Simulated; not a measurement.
## 2H-WTe2 bilayer, 2H (AA'): gap against applied field, fitted and tested on a withheld row

System: 2H-WTe2 bilayer, 2H (AA'), 4 Te and 2 W in the cell. Cell as run: a = 3.443, b = 3.443, c = 28.335 Å, angles 90.0, 90.0, 120.0°, 6 atoms. From the study “2H-WTe2 bilayer (2H stacking) in a perpendicular field”.

Method: plane-wave DFT, PBEsol-D3(BJ), built-in PAW; response to a field along the normal, atoms held. The program's warnings: xc potential rough in thin density. Semilocal functionals give gaps that are too small, and excitons are not included. The field series itself is without spin-orbit coupling.

The smaller of the gaps on the path and on the k-mesh, counted as 0 under 0.03 eV.

Computed values, one withheld:

```
applied field (V/Å)  gap (eV)
              -0.05         ?
                  0    0.8276
               0.05    0.8273
                0.1    0.8263
                0.2    0.8225
                0.3    0.8160
```

Q: Choose a law, fit it, and give the withheld gap (applied field = -0.05 V/Å).

**Law.** A field shifts band edges to first order where they sit on different layers and to second order through mixing, so the gap is fitted as a parabola in the field. In symbols, E_g = c0 + c1 F + c2 F², with gap in eV.

**Fit.** Least squares on 5 rows gives c0 = 0.827595, c1 = 3.9872e-4 and c2 = -0.130064.

```
applied field (V/Å)  computed      fit  computed − fit
                  0    0.8276  0.82759         0.00001
               0.05    0.8273  0.82729         0.00001
                0.1    0.8263  0.82633        -0.00003
                0.2    0.8225  0.82247         0.00003
                0.3    0.8160  0.81601        -0.00001
```

The linear term is 4.0e-4 eV per V/Å and the quadratic one -0.13 eV per (V/Å)².

**Prediction.** At applied field = -0.05 V/Å the law predicts 0.82725 eV. The computed value is 0.8273 eV, within one unit of its last digit of the prediction. The row lies beyond the fitted rows, so this is an extrapolation. The miss is of the size of the rounding of the printed values.

Wall times in the study that this comes from, which may hold more runs than are used here (PBEsol-D3(BJ), Te2W, 6 atoms, k-mesh 18×18×1, cutoff 420 eV), all on 4 threads of Intel Xeon Platinum 8488C (Sapphire Rapids), shared host:

| run | runs | wall time |
| --- | --- | --- |
| SCF, bands and DOS | 2 | 28 to 29 s each |
| SCF and bands | 4 | 18 to 19 s each |

[Logs are printed without paths, hosts, clocks, repeated set-up lines and the standing remarks that a program may print on its own settings, such as how far it seeks lower states.]

[Hosts, paths, dates, database ids (printed as entryN), source tags and the programs' standing remarks are cut or masked in the printed files.]

[Maps of the electrostatic potential energy from the program leave out the sawtooth potential of an applied field or a dipole correction, so their vacuum need not be flat; planar profiles and work functions include it.]
